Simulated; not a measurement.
# Nb(310): loss of STM corrugation as the tip is drawn back from 3 to 5 Å

The (310) surface of niobium is an open, stepped surface of parallel atomic rows. Suppose that a constant-current image at a sample bias of −0.2 V has a known corrugation with the tip 3 Å above the top atom. How much of it is left at 5 Å? The answer tells an experimenter how far the tip may retreat before the rows sink into the noise.

## The decay law

In the Tersoff–Hamann picture the tip is a single s-wave, and the current is proportional to the density of the sample states in the bias window, taken at the centre of the tip. A negative sample bias selects occupied states. We take the barrier outside the surface as flat. A wave with parallel wavevector q then decays as

exp(−z √(κ² + q²)),

where κ is the decay constant at q = 0.

The density is a sum of products of two such waves. A product whose wavevectors differ by a reciprocal vector G of the surface gives a modulation with the period of G, and its decay rate is the sum of the two single rates. Two cases matter:

- States at the zone edge combine waves at +G/2 and −G/2. The rate is 2√(κ² + G²/4), the slowest possible for this G.
- States at the zone centre combine the wave at 0 with the wave at G. The rate is κ + √(κ² + G²).

The laterally averaged density is taken to fall as exp(−2κz). If the density is modulated by a small relative amplitude m, a contour of constant density has the trough-to-crest height

Δz = m/κ.

The corrugation therefore falls as exp(−βz), where β is the rate of the modulated part less that of the mean:

β_edge = 2√(κ² + G²/4) − 2κ

β_centre = √(κ² + G²) − κ

For G much smaller than κ these become G²/(4κ) and G²/(2κ). Widely spaced rows stay visible for longer, and zone-centre states lose their corrugation twice as fast as zone-edge states. On Nb(310) G is not small, so we keep the full roots.

## The numbers for Nb(310)

| quantity | symbol | value | unit | origin |
| --- | --- | --- | --- | --- |
| longer side of the surface cell | a | 5.472 | Å | computed [1] |
| sine of the angle between its sides | sinγ | 0.9535 | – | computed [1] |
| decay constant of the planar mean of the density of the window (half the slope of its logarithm) | κ | 0.9859 | 1/Å | computed [1] |
| lower tip height over the top atom | z_1 | 3 | Å | chosen condition |
| greater tip height | z_2 | 5 | Å | chosen condition |
| corrugation, highest less lowest point, at the lower height | Δz_1 | 0.4778 | Å | computed [1] |

[1] Computed: unnamed code, plane-wave DFT, PBEsol, built-in PAW; Tersoff-Hamann images.

The cell is an input to the calculation, not a result of it: the lattice constant was set beforehand and not relaxed with PBEsol. The values of a and sin γ, marked as computed, are simply worked out from that cell. We take κ from the planar mean of the computed density. Each height names a set point: the tip follows the contour whose density equals the mean density at that height.

The shortest reciprocal vector belongs to the spacing of the rows, a sin γ:

G = 2π/(a sin γ) = 2π/(5.472 Å × 0.9535) = 1.204 Å⁻¹

The two decay rates of the corrugation are

β_edge = 2√(0.9859² + 1.204²/4) − 2 × 0.9859 = 0.3385 Å⁻¹

β_centre = √(0.9859² + 1.204²) − 0.9859 = 0.5703 Å⁻¹

With z₂ − z₁ = 5 Å − 3 Å = 2 Å, the corrugation at the greater height is

Δz₂(edge) = 0.4778 Å × exp(−0.3385 × 2) = 0.243 Å

Δz₂(centre) = 0.4778 Å × exp(−0.5703 × 2) = 0.153 Å

The simple law thus leaves between 32 % and 51 % of the corrugation.

The law assumed a weak modulation. The ratio of the density over a crest to that over a trough, at the lower height, tests this:

M₁ = exp(2κΔz₁) = exp(2 × 0.9859 × 0.4778) = 2.57

This corresponds to a relative amplitude m of roughly 0.4, which is not weak.

## Against the full image

| quantity | this estimate | held against | unit | estimate less reference |
| --- | --- | --- | --- | --- |
| corrugation at the greater height, zone-edge limit | 0.243 | 0.189 (a) | Å | +0.0540 (+29 %) |
| corrugation at the greater height, zone-centre limit | 0.153 | 0.189 (a) | Å | −0.0360 (−19.0 %) |

(a) Full calculation, as in [1].

The reference is the corrugation read from the computed Tersoff–Hamann image at 5 Å, where 40 % of the initial value is left. It comes from the same calculation as κ and Δz₁, so the comparison tests the decay law and not the density functional or the model of the tip. The test has a limit of its own. The calculation gave a warning that its exchange-correlation potential is rough where the density is thin, and that is where the tip stands. This can disturb κ and both corrugations by an amount that a single calculation does not reveal. The error need not cancel in the comparison, because the density at 5 Å is much thinner than at 3 Å.

The computed value lies between the two cases, as expected if states from various parts of the surface zone contribute. It does not fix their wavevectors: the reference carries the unknown error from the rough potential, and two effects shift the estimates.

The first is the strong modulation. The contour runs higher over a crest, where the relative modulation has weakened, and lower over a trough, where it is stronger. The crest and trough heights z, counted from the set point, then follow from exp(−2κz)[1 ± m exp(−βz)] = 1 instead of Δz = m/κ. With m fitted to the initial corrugation, this lowers the zone-edge estimate by roughly 10 % and the zone-centre estimate by roughly 16 %. It does not explain the whole excess of the zone-edge value. Fourier components with larger G also contribute at 3 Å: in the troughs of the full image the height varies along the rows by roughly 0.06 Å at 3 Å, but by less than 0.01 Å at 5 Å. Where such components enlarge the initial corrugation, they make the estimates higher still.

The second effect is the shape of the barrier. The computed work function, roughly 3.8 eV, corresponds to a decay constant of about 1.0 Å⁻¹ for q = 0 at the Fermi level. States with q ≠ 0 should decay faster still, yet the planar mean falls slightly more slowly than this. This difference is small, and the rough potential alone might produce it. But the planar mean also steepens with height near the surface, as expected where the barrier is still rising towards the vacuum level. The barrier is therefore not flat there, although the law assumes that it is.

With a real tip, the barrier is set by the mean of the two work functions and lowered by the image force, which a semilocal potential lacks. A barrier lower by 20 % reduces κ by about 10 %. For the same initial corrugation, β then grows slightly and 6 to 8 % less is left at 5 Å.

## What limits the accuracy

Of the errors that can be sized here, the largest comes from β, through the unknown mix of parallel wavevectors. The result scales as

Δz₂ = Δz₁ exp[−β(z₂ − z₁)],

so over this retreat of 2 Å an error of 0.1 Å⁻¹ in β changes the remaining corrugation by nearly 20 %. The two cases differ by more than twice that amount in β. By comparison, with κ and Δz₁ held fixed, an error of 1 % in the row spacing, which follows from the chosen lattice constant, changes the result by only 1 to 2 %. An error in Δz₁ passes through in proportion. The rough potential can affect both κ and Δz₁; the size of that error is unknown, and none of these figures includes it.

Wall times in the study that this comes from, which may hold more runs than are used here (PBEsol, Nb, 9 atoms, cutoff 420 eV), all on 4 threads of Intel Xeon Platinum 8259CL at 2.50GHz (Skylake/Cascade Lake), shared host:

| run | k-mesh | wall time |
| --- | --- | --- |
| relaxation of atoms | 9×6×1 | 2.2 min |
| SCF and DOS | 20×12×1 | 2.6 min |
